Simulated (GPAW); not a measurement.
Entries from a set of simulations; values are calculated unless marked as measured.

## Work function of 1T-SnI2 monolayer at several levels

The cell holds 3 atoms: 2 I and 1 Sn. Cell: a = 4.562 Å, b = 4.562 Å, c = 21.709 Å, α = 90.0°, β = 90.0°, γ = 120.0°. Vacuum lies along c.

```xyz
3
Lattice="4.5624 0.0000 0.0000 -2.2812 3.9511 0.0000 0.0000 0.0000 21.7089" Properties=species:S:1:pos:R:3
I     2.2812    1.3170    9.0000
Sn    0.0000    0.0000   10.8544
I     0.0000    2.6341   12.7089
```

```yaml
method: GPAW, PAW setups; slab in vacuum (and 2 further levels or steps)
program: GPAW 26.7.0
settings_of_one_run: mode pw, cutoff 400 eV, PBE, k mesh (9, 9), fermi-dirac smearing, smearing width 0.05 eV, nbands 200, dipole on, probe 6.8 Å, vac 9 Å
cost: 10 runs, 14 min in all on 1 thread of INTEL XEON PLATINUM 8581C at 2.10GHz (Emerald Rapids), shared host (the runs of this entry)
notes: Work functions of a gapped slab move with the place of the Fermi level in the gap; over the runs without a planted fault the highest filled level on the mesh lies 5.75 (lcao) to 6.36 eV (vdW-DF2) under the upper vacuum level. The layer’s cell and atoms come from the relaxation; spin-orbit coupling and temperature are left out.
work_function_both_faces_fermi_level_placed_in_the_gap_by_the_smearing: 4.88 eV
ionisation_energy_from_the_upper_face_highest_filled_level_on_the_mesh: 5.99 eV
electron_affinity_from_the_upper_face_lowest_empty_kohn_sham_level_on_the_mesh: 3.94 eV
dipole_along_the_normal: -2.0e-5 e Å, near the numerical noise
```

With plane waves and PBE the ionisation energy from the upper face is 5.99 eV and the Kohn-Sham electron affinity 3.94 eV. The levels nearest the Fermi level on the mesh lie 2.06 eV apart, so the slab is gapped there: the smearing puts the Fermi level inside the gap, and from either face the ionisation energy is the work function plus 1.1 eV. Both are Kohn-Sham levels on the mesh, and semilocal gaps are too small, so the affinity tends to come out too large and the ionisation energy too small.

[Logs are printed without paths, hosts, clocks, repeated set-up lines and the standing remarks that a program may print on its own settings, such as how far it seeks lower states.]

[Hosts, paths, dates, database ids (printed as entryN), source tags and the programs' standing remarks are cut or masked in the printed files.]
